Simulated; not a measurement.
# Simulated STM of H2O on Rh(111), top site, part 2 of 3

Aim: Tersoff-Hamann images and vacuum spectra of H2O on Rh(111), top site.

Plane-wave DFT, PBE-D3(BJ), built-in PAW (the session's first sound run).

So far, work function, upper face (eV): step 2 (relaxation) 4.45.

### 3. Band densities for the images

This step: plane-wave DFT, PBE-D3(BJ), built-in PAW; Tersoff-Hamann images.

In the Tersoff-Hamann model the current follows the density of the states between the Fermi level and the bias, at the tip's place. That density is a faint tail, so the mesh is dense, empty bands are added and converged tightly, and narrow windows give the spectrum.

Contents of input.yaml:

```yaml
crystal:
  lattice:
    - [8.0610173055, 0.0, 0.0]
    - [4.0305086528, 6.9810457669, 0.0]
    - [0.0, 0.0, 23.6878620458]
  atoms:
    - { symbol: Rh, position: [0.11111111, 0.11111111, 0.3588335656] }
    - { symbol: Rh, position: [0.111111115, 0.44444444, 0.3588335656] }
    - { symbol: Rh, position: [0.11111111, 0.77777778, 0.3588335656] }
    - { symbol: Rh, position: [0.444444445, 0.11111111, 0.3588335656] }
    - { symbol: Rh, position: [0.444444445, 0.44444444, 0.3588335656] }
    - { symbol: Rh, position: [0.44444444, 0.77777778, 0.3588335656] }
    - { symbol: Rh, position: [0.77777778, 0.11111111, 0.3588335656] }
    - { symbol: Rh, position: [0.77777778, 0.44444444, 0.3588335656] }
    - { symbol: Rh, position: [0.77777778, 0.77777778, 0.3588335656] }
    - { symbol: Rh, position: [0.2221406054, 0.2222255213, 0.449549644] }
    - { symbol: Rh, position: [0.2221297747, 0.5557404507, 0.4495102146] }
    - { symbol: Rh, position: [0.220886699, 0.8895552062, 0.4500826902] }
    - { symbol: Rh, position: [0.5556338733, 0.2222255213, 0.449549644] }
    - { symbol: Rh, position: [0.5557611272, 0.5555697477, 0.4493421579] }
    - { symbol: Rh, position: [0.5556189286, 0.8887621427, 0.449261108] }
    - { symbol: Rh, position: [0.8896192191, 0.2207615618, 0.4502757576] }
    - { symbol: Rh, position: [0.8886691251, 0.5555697477, 0.4493421579] }
    - { symbol: Rh, position: [0.8895580948, 0.8895552062, 0.4500826902] }
    - { symbol: Rh, position: [-0.000835396, 0.0016707921, 0.5424790384] }
    - { symbol: Rh, position: [0.0001843025, 0.3350953118, 0.5402068451] }
    - { symbol: Rh, position: [0.0001548508, 0.6651621179, 0.5401753848] }
    - { symbol: Rh, position: [0.3350134497, 0.0001424391, 0.5401862589] }
    - { symbol: Rh, position: [0.333099142, 0.333801716, 0.5404405211] }
    - { symbol: Rh, position: [0.3346830313, 0.6651621179, 0.5401753848] }
    - { symbol: Rh, position: [0.6648441112, 0.0001424391, 0.5401862589] }
    - { symbol: Rh, position: [0.6647203858, 0.3350953118, 0.5402068451] }
    - { symbol: Rh, position: [0.6665067329, 0.6669865341, 0.5404165768] }
    - { symbol: O, position: [1.0087999088, -0.0175998175, 0.6395881703] }
    - { symbol: H, position: [0.1473784011, 0.8974287892, 0.6431586302] }
    - { symbol: H, position: [0.9551928097, 0.8974287892, 0.6431586302] }
kpoints:
  mp_grid: { grid: [12, 12, 1] }
hamiltonian:
  xc: pbe
  dispersion: d3bj
scf:
  occupations: { method: fermi_dirac, width: 0.05 }
  convergence: { dr2_threshold: 1.0e-09 }
  n_extra_bands: 54
efield:
  axis: 3
  dipole_correction: true
  ramp_position: 0.97
  ramp_width: 0.06
output:
  band_densities:
    - { e_range: [-0.2, 0] }
    - { e_range: [-0.7, 0] }
    - { e_range: [-1.5, 0] }
    - { e_range: [0, 0.2] }
    - { e_range: [0, 0.7] }
    - { e_range: [0, 1.5] }
    - { e_range: [-2.0, -1.8] }
    - { e_range: [-1.8, -1.6] }
    - { e_range: [-1.6, -1.4] }
    - { e_range: [-1.4, -1.2] }
    - { e_range: [-1.2, -1.0] }
    - { e_range: [-1.0, -0.8] }
    - { e_range: [-0.8, -0.6] }
    - { e_range: [-0.6, -0.4] }
    - { e_range: [-0.4, -0.2] }
    - { e_range: [0.2, 0.4] }
    - { e_range: [0.4, 0.6] }
    - { e_range: [0.6, 0.8] }
    - { e_range: [0.8, 1.0] }
    - { e_range: [1.0, 1.2] }
    - { e_range: [1.2, 1.4] }
    - { e_range: [1.4, 1.6] }
    - { e_range: [1.6, 1.8] }
    - { e_range: [1.8, 2.0] }
  band_residual_tolerance: 0.0001
  dos: { projected: true, e_range: [-5, 4] }
  write_potential: true
  write_density: true
  volumetric_format: npy
basis:
  ecutwfc: "600 eV"
```

On the command line:

```console
$ dft run input.yaml --threads 4 --pin off --max-ram 12288MiB --backend cpu --events-out ev --progress --plain --runs-dir out
```

Numbers of over 12 decimals in the logs are rounded to 6 here.

The program printed:

```text
[...]
Crystal: 30 atoms, lattice volume = 1333.019 Å³
Basis set: ecut = 600 eV, 44417 PW (Γ)
Bands: 288, of which v1, the nominal top of the filled ones, is band 234 counted from 1 (233 counted from 0)
Symmetry: 2 space group operations
[...]
k-points: 43 of 144 (time reversal used)
[...]
SCF iter   1: F=—  HF=-173475.424236 eV  |F-HF|=—  |Δ(HF+E_count)|=         —  Δρ=7.09e-3  dr2=3.85e0  ethr=1.77e-3  p=0.255 e·Å  D=3.47e-2 V/Å  ΔV_dip=-0.82 eV  dr2_dipole=9.26e-1  V_vac-E_F(+/−)=4.09/4.92 eV  ⟨swp⟩=16.7  Hψ=60611  notcnv=7  reapply=21
[...]
SCF iter  16: F=-173475.357596 eV  HF=-173475.357596 eV  |F-HF|=1.75e-9  |Δ(HF+E_count)|=  1.46e-10  Δρ=1.16e-7  dr2=8.69e-10  ethr=9.11e-12 (applied; sched 1.00e-12)  p=0.195 e·Å  D=2.65e-2 V/Å  ΔV_dip=-0.63 eV  dr2_dipole=1.54e-10  V_vac-E_F(+/−)=4.43/5.05 eV  ⟨swp⟩=2.0  Hψ=23027  notcnv=0
the search or the solves at the SCF's close may have found levels that the self-consistency loop had missed (the run counts none). By its estimate they hold under 1e-12 electrons; where the run keeps them, the occupations were computed again with them
SCF 1 converged in 16 iterations: F = -173475.357596 eV  dr2 = 8.69e-10
[...]
NSCF: frozen V_eff on 10 k-points
efield: sawtooth ramp at fractional position 0.9700 (kept from the solve that this one continues, or follows in the run), width 0.0600; the density the first Hamiltonian is built on has a dipole p = 0.195 e·Å; the dipole correction subtracts the counter field D = 2.65e-2 V/Å, which shifts the + side's vacuum level by -0.63 eV against the − side's; the planar-averaged density in the ramp window peaks in size at 1.4e-6 e/Å³
WARN: The input density's exchange-correlation potential varies sharply where the density is thin. Do not read a vacuum level from v_tot or v_xc, or from such a field of the output density. On a cell that repeats whose density bears no net charge and no dipole along the vacuum's axis use v_es (v_loc + v_h of the components); under efield.dipole_correction with no amplitude use v_es + v_field, which holds any external [...]
SCF converged after 16 iterations
an eigenvalue changed by more than its tolerance at an iteration that met the thresholds in force, so the SCF went on 2 times, its first undamped step at iteration 13: the last check was not made
the last check of whether an eigenvalue changes by more than its tolerance under the output density was not made (no_room)
Free energy (F): -173475.357596 eV
[...]
Internal energy: -173474.996228 eV  (E = F + TS)
E sigma→0 (E₀):  -173475.176912 eV
Entropy (-TS):   -0.361368 eV (-12.046 meV/atom)
Fermi energy:    2.960294 eV
Dipole field:    D = 0.026520 V/Å  (p = 0.195363 e·Å, saw-weighted, corrected)
Work function:   Φ+ = 4.4250 eV   Φ− = 5.0531 eV
[...]
--- Band table (eV; the first three rows and the last of 43) ---
  k-point 0: bands = [... 230 lower, 2.8601, 2.8646, 2.8900, 2.9027, 2.9114, 2.9133, 2.9417, 2.9446, ... 50 higher]
  k-point 1: bands = [... 230 lower, 2.8134, 2.8200, 2.8358, 2.9039, 2.9259, 2.9600, 2.9728, 2.9775, ... 50 higher]
  k-point 2: bands = [... 230 lower, 2.8389, 2.8435, 2.8575, 2.8859, 2.9707, 3.0162, 3.0215, 3.0342, ... 50 higher]
  k-point 42: bands = [... 230 lower, 2.8372, 2.9281, 2.9718, 3.0269, 3.0375, 3.0674, 3.1308, 3.1879, ... 50 higher]
--- Band densities, each state counted as filled ---
  window                                       electrons  max residual (eV)  cut levels
  e_range: [-0.2, 0]                            8.527778             1.3e-6           0
  e_range: [-0.7, 0]                           26.277778             1.3e-6           0
  e_range: [-1.5, 0]                           65.222222             1.4e-6           0
  e_range: [0, 0.2]                            10.375000             1.2e-6           0
  e_range: [0, 0.7]                            37.680556             4.3e-5           0
  e_range: [0, 1.5]                            47.166667             4.5e-5           0
  e_range: [-2, -1.8]                           8.902778             5.1e-7           0
  e_range: [-1.8, -1.6]                         5.791667             5.3e-7           0
  e_range: [-1.6, -1.4]                         7.000000             6.3e-7           0
  e_range: [-1.4, -1.2]                        10.763889             9.4e-7           0
  e_range: [-1.2, -1]                          13.097222             1.4e-6           0
  e_range: [-1, -0.8]                           8.486111             1.0e-6           0
  e_range: [-0.8, -0.6]                         6.222222             9.0e-7           0
  e_range: [-0.6, -0.4]                         6.111111             9.9e-7           0
  e_range: [-0.4, -0.2]                         8.361111             1.2e-6           0
  e_range: [0.2, 0.4]                          13.083333             1.9e-6           0
  e_range: [0.4, 0.6]                           9.208333             3.8e-5           0
  e_range: [0.6, 0.8]                           8.250000             4.4e-5           0
  e_range: [0.8, 1]                             2.513889             4.0e-5           0
  e_range: [1, 1.2]                             2.222222             4.5e-5           0
  e_range: [1.2, 1.4]                           0.750000             2.4e-5           0
  e_range: [1.4, 1.6]                           2.180556             2.4e-5           0
  e_range: [1.6, 1.8]                           0.986111             4.5e-5           0
  e_range: [1.8, 2]                             1.500000             4.7e-5           0
```

The job ended after 28 min (4 threads of Intel Xeon 6975P-C (Granite Rapids), shared host; peak memory 12 GiB; 1.7 h of CPU time).

This step gave:

- energy at zero smearing: -173475.1769 eV
- work function, upper face: 4.425 eV
- work function, lower face: 5.053 eV
- dipole along the normal: 0.1954 e·Å
- decay constant at -0.2 V: 1.147 Å⁻¹
- decay constant at -0.7 V: 1.169 Å⁻¹
- decay constant at -1.5 V: 1.202 Å⁻¹
- decay constant at +0.2 V: 1.147 Å⁻¹
- decay constant at +0.7 V: 1.095 Å⁻¹
- decay constant at +1.5 V: 1.000 Å⁻¹
- step between the vacuum levels: -0.6282 eV

Tip height over the top atom over a1 and a2. Constant current at the density 6.078e-05 e/Å^3, sample bias +1.5 V.

Ten even steps from '0' (1.96 Å) to '9' (3.12 Å):
```
999987654322112234567899
999988765332212233567889
999998765432211223456789
999998776533221223356778
889988776543221122345677
778887766543221112234566
667777665543221111223455
556666655443221111122344
445555554433211111111233
334444444332211100011122
222333333222111000000111
112222222221110000000001
011111111111100000000000
000111111111000000000000
000000111100000000000000
000000000000000000000000
100000000000000001111111
211100000000000111222222
332111000000001112334444
544321110000011123445565
665432211100111223456677
877654321111111234567788
988765432111111234567889
999876543221112234567899
```
Columns: a1 from 0 to 0.958; rows upwards: a2 from 0 to 0.958.

Tip height over the top atom over a1 and a2. Constant current at the density 3.042e-06 e/Å^3, sample bias +1.5 V.

Values in Å, 12 rows by 16 columns, each cell a mean:
```
4.44 4.43 4.38 4.31 4.19 4.07 3.93 3.85 3.79 3.80 3.88 3.97 4.12 4.23 4.34 4.40
4.42 4.43 4.41 4.36 4.26 4.16 4.02 3.92 3.83 3.80 3.84 3.91 4.04 4.15 4.27 4.35
4.32 4.36 4.36 4.34 4.27 4.19 4.06 3.96 3.85 3.80 3.79 3.83 3.93 4.03 4.15 4.24
4.17 4.22 4.25 4.25 4.20 4.15 4.05 3.96 3.85 3.78 3.74 3.75 3.80 3.88 3.99 4.08
3.99 4.04 4.09 4.10 4.08 4.05 3.98 3.91 3.81 3.75 3.69 3.68 3.70 3.74 3.83 3.90
3.81 3.86 3.90 3.92 3.93 3.91 3.87 3.82 3.76 3.71 3.65 3.63 3.63 3.65 3.69 3.74
3.69 3.72 3.75 3.77 3.78 3.78 3.76 3.74 3.70 3.67 3.64 3.63 3.62 3.62 3.63 3.65
3.68 3.67 3.67 3.67 3.68 3.68 3.68 3.67 3.67 3.67 3.68 3.69 3.70 3.70 3.70 3.69
3.82 3.77 3.71 3.68 3.65 3.64 3.64 3.65 3.67 3.70 3.75 3.80 3.85 3.87 3.88 3.86
4.04 3.97 3.88 3.80 3.72 3.68 3.65 3.66 3.69 3.74 3.83 3.91 4.00 4.05 4.09 4.08
4.24 4.19 4.09 3.99 3.87 3.79 3.72 3.70 3.72 3.78 3.88 3.98 4.10 4.18 4.25 4.26
4.38 4.35 4.27 4.18 4.04 3.93 3.82 3.77 3.76 3.80 3.90 4.00 4.14 4.24 4.33 4.37
```
Columns: a1 from 0 to 0.958; rows upwards: a2 from 0 to 0.958.

Tip height over the top atom over a1 and a2. Constant current at the density 4.585e-06 e/Å^3, sample bias -0.2 V.

Ten even steps from '_' (2.13 Å) to '@' (3.00 Å):
```
@@@@@@@@%%##**++==--::::....::::--==++**##%%@@@@
@@@@@@@@%%##**++==----::::..::::----==++**##%%@@
@@@@@@@@@@%%##**++==--::::::::::::--==++**##%%@@
%%@@@@@@%%%%##**++==----::::::::::----==++**##%%
%%%%%%%%%%%%##**++++==--::::::::::::--==++++**##
##############**++++==--::::::..::::::--==++++**
******####******++====--::::........::::--====++
++++++******++++++==----::::..........::::----==
======++++++++======----::::............::::----
------==========------::::......______......::::
::::::------------::::::......____________......
....::::::::::::::::::......__________________..
__..........::::..........______________________
______..................________________________
__________............__________________________
______________......____________________________
____________________________________............
......__________________________......::::::::::
--::::......________________......::::----====--
++==--::::......__________......::::--==++++++++
****++==--::::................::::--==++****####
%%##**++==--::::..............::::--==++**##%%%%
@@%%%%##**++==--::............::--==++**##%%%%@@
@@@@@@%%##**++==--::::......::::--==++**##%%@@@@
```
Columns: a1 from 0 to 0.958; rows upwards: a2 from 0 to 0.958.

Tip height over the top atom over a1 and a2. Constant current at the density 5.273e-07 e/Å^3, sample bias -1.5 V.

Ten even steps from '_' (3.68 Å) to '@' (4.41 Å):
```
@@@@@@@@%%##**++==--::........::--==++**##%%@@@@
@@@@@@@@%%%%##**++----::......::----++**##%%%%@@
@@@@@@@@@@%%##**++==--::::....::::--==++**##%%@@
@@@@@@@@@@%%##**++==--::::......::::--==++**##%%
%%%%%%%%%%%%##****++==--::........::--==++****##
####%%%%%%####**++++==--::..........::--==++++**
****########****++====--::............::--====++
++++**********++++==----::......__......::----==
====++++++++++++====--::::....________....::::--
------==========------::......__________......::
::::::------------::::::....________________....
......::::::::::::::......______________________
____....................________________________
________..............__________________________
________________________________________________
..______________________________................
::....________________________....::::::::::::::
--::::....__________________....::::----======--
====--::::..________________..::::--====++++++++
**++====--::....__________....::--====++********
##****++==--::....________....::--==++****######
%%%%##**++==--::......__......::--==++**##%%%%%%
@@%%%%##**++==--::............::--==++**##%%%%@@
@@@@@@%%##**++==--::..........::--==++**##%%@@@@
```
Columns: a1 from 0 to 0.958; rows upwards: a2 from 0 to 0.958.

Density over a1 and a2. Constant height 4 Å over the top atom, sample bias +0.7 V.

Values in units of 1e-6 e/Å³, 12 rows by 16 columns, each cell a mean:
```
2.4 2.4 2.0 1.6 1.1 0.8 0.5 0.4 0.4 0.4 0.5 0.6 0.9 1.2 1.7 2.1
2.1 2.2 2.1 1.8 1.3 1.0 0.7 0.5 0.4 0.4 0.4 0.5 0.7 0.9 1.4 1.7
1.5 1.7 1.7 1.6 1.3 1.0 0.7 0.6 0.4 0.4 0.4 0.4 0.5 0.7 0.9 1.2
1.0 1.1 1.2 1.2 1.1 0.9 0.7 0.6 0.4 0.4 0.3 0.3 0.4 0.5 0.6 0.8
0.6 0.7 0.8 0.8 0.7 0.7 0.6 0.5 0.4 0.3 0.3 0.3 0.3 0.3 0.4 0.5
0.4 0.4 0.5 0.5 0.5 0.5 0.4 0.4 0.4 0.3 0.3 0.3 0.3 0.3 0.3 0.3
0.3 0.3 0.3 0.4 0.4 0.4 0.4 0.3 0.3 0.3 0.3 0.3 0.3 0.3 0.3 0.3
0.3 0.3 0.3 0.3 0.3 0.3 0.3 0.3 0.3 0.3 0.3 0.4 0.4 0.4 0.4 0.4
0.5 0.4 0.4 0.3 0.3 0.3 0.3 0.3 0.3 0.3 0.4 0.5 0.5 0.6 0.6 0.6
0.9 0.7 0.5 0.4 0.4 0.3 0.3 0.3 0.3 0.4 0.5 0.6 0.8 0.9 1.0 1.0
1.5 1.3 0.9 0.7 0.5 0.4 0.3 0.3 0.3 0.4 0.5 0.7 1.0 1.2 1.5 1.6
2.1 1.9 1.5 1.1 0.8 0.6 0.4 0.4 0.4 0.4 0.5 0.7 1.0 1.4 1.8 2.1
```
Columns: a1 from 0 to 0.958; rows upwards: a2 from 0 to 0.958.

Local density of states 4 A over the top atom against energy, zero at the Fermi level; values in e/(Å³ eV):

```
energy (eV)  mean over the cell  over O (atom 28)  over H (atom 29)  over Rh (atom 19)
      -1.90              4.9e-8            2.3e-7            2.1e-7             2.6e-7
      -1.70              9.2e-8            3.1e-7            3.0e-7             3.5e-7
      -1.50              1.6e-7            4.9e-7            4.8e-7             5.6e-7
      -1.30              1.5e-7            5.0e-7            4.8e-7             5.7e-7
      -1.10              1.8e-7            6.2e-7            6.0e-7             7.1e-7
      -0.90              3.1e-7            9.1e-7            9.1e-7             1.0e-6
      -0.70              4.8e-7            1.1e-6            1.1e-6             1.2e-6
      -0.50              3.7e-7            8.5e-7            8.9e-7             9.7e-7
      -0.30              3.0e-7            6.6e-7            6.9e-7             7.6e-7
      -0.10              7.5e-7            1.5e-6            1.6e-6             1.8e-6
       0.10              4.7e-7            1.1e-6            1.2e-6             1.3e-6
       0.30              8.4e-7            1.9e-6            2.0e-6             2.3e-6
       0.50              1.5e-6            4.9e-6            5.1e-6             5.8e-6
       0.70              1.4e-6            4.0e-6            4.2e-6             4.7e-6
       0.90              1.9e-6            4.1e-6            4.4e-6             4.7e-6
       1.10              3.2e-6            6.7e-6            7.3e-6             7.8e-6
       1.30              5.2e-6            8.8e-6            9.9e-6             1.0e-5
       1.50              5.0e-6            7.1e-6            8.4e-6             8.4e-6
       1.70              4.7e-6            1.0e-5            1.1e-5             1.2e-5
       1.90              9.6e-6            1.5e-5            1.7e-5             1.7e-5
```

States from 0 to 1.5 eV. Planar mean of the window's density against height over the top atom:

```
height over the top atom (Å)  planar mean of the window's density (e/Å³)
                        1.50                                      4.1e-4
                        1.75                                      2.6e-4
                        2.00                                      1.6e-4
                        2.25                                      9.9e-5
                        2.50                                      6.1e-5
                        2.75                                      3.7e-5
                        3.00                                      2.3e-5
                        3.25                                      1.4e-5
                        3.50                                      8.3e-6
                        3.75                                      5.0e-6
                        4.00                                      3.0e-6
                        4.25                                      1.8e-6
                        4.50                                      1.1e-6
                        4.75                                      6.8e-7
                        5.00                                      4.1e-7
                        5.25                                      2.5e-7
                        5.50                                      1.5e-7
                        5.75                                      9.5e-8
                        6.00                                      5.9e-8
                        6.25                                      3.6e-8
                        6.50                                      2.3e-8
                        6.75                                      1.5e-8
```

Projected DOS per atom over height of the atomic layer and energy from the Fermi level. Layers: Rh9 Rh9 Rh9 H2O from below.

Ten even steps from '0' (0.02 states/eV) to '9' (2.62 states/eV), each cell a mean:
```
0000
0000
0000
0000
0000
0000
0000
2120
6860
7670
5550
4340
9590
5250
6260
8580
7770
6760
5450
3330
3330
5851
```
Columns: height of the atomic layer (Å) from 8.5 to 15.2 (not evenly spaced); rows upwards: energy from the Fermi level (eV) from -4.97 to 3.92.

Band density in the ca plane at fractional y = 0.889, with atoms of Rh and H within 0.2 Å of it.

Ten steps, logarithmic in the rise over the least value, from '0' (0.00 Å⁻³) to '9' (0.19 Å⁻³), each cell a mean:
```
00112343313688742234321000000000000000000000
00111222113799852122211100000000000000000000
00111111113799852111111111000000000000000000
00112233213688852233322110000000000000000000
00123455422466532355432210000000000000000000
00123466531233212566543210000000000000000000
00123456531234312566543210000000000000000000
00123344323577642345432110000000000000000000
00112222214799852123222110000000000000000000
00111111114799852111221110000000000000000000
00112222213799852122222110000000000000000000
00123344323677641344432110000000000000000000
00123456531344322466543210000000000000000000
00123466531233212566543210000000000000000000
00123455422456532355432210000000000000000000
00112233213688852233322110000000000000000000
00111111113799852111111111000000000000000000
00111222113799852122211100000000000000000000
00112344323688742233321000000000000000000000
00123456532355421355431001000000000000000000
00123466631122212466531012100000000000000000
00123456531345422455431011000000000000000000
```
Columns run along c (16.0 Å, from fractional 0.25 to 0.93 of the cell), rows up along a (8.1 Å). Atoms in or near the plane, at fractional coordinates: Rh at (0.45, 0.22), Rh at (0.45, 0.56), Rh at (0.45, 0.89), H at (0.64, 0.15), H at (0.64, 0.96).

[end of part 2 of 3]

[Logs are printed without paths, hosts, clocks, repeated set-up lines and the standing remarks that a program may print on its own settings, such as how far it seeks lower states.]

[Hosts, paths, dates, database ids (printed as entryN), source tags and the programs' standing remarks are cut or masked in the printed files.]
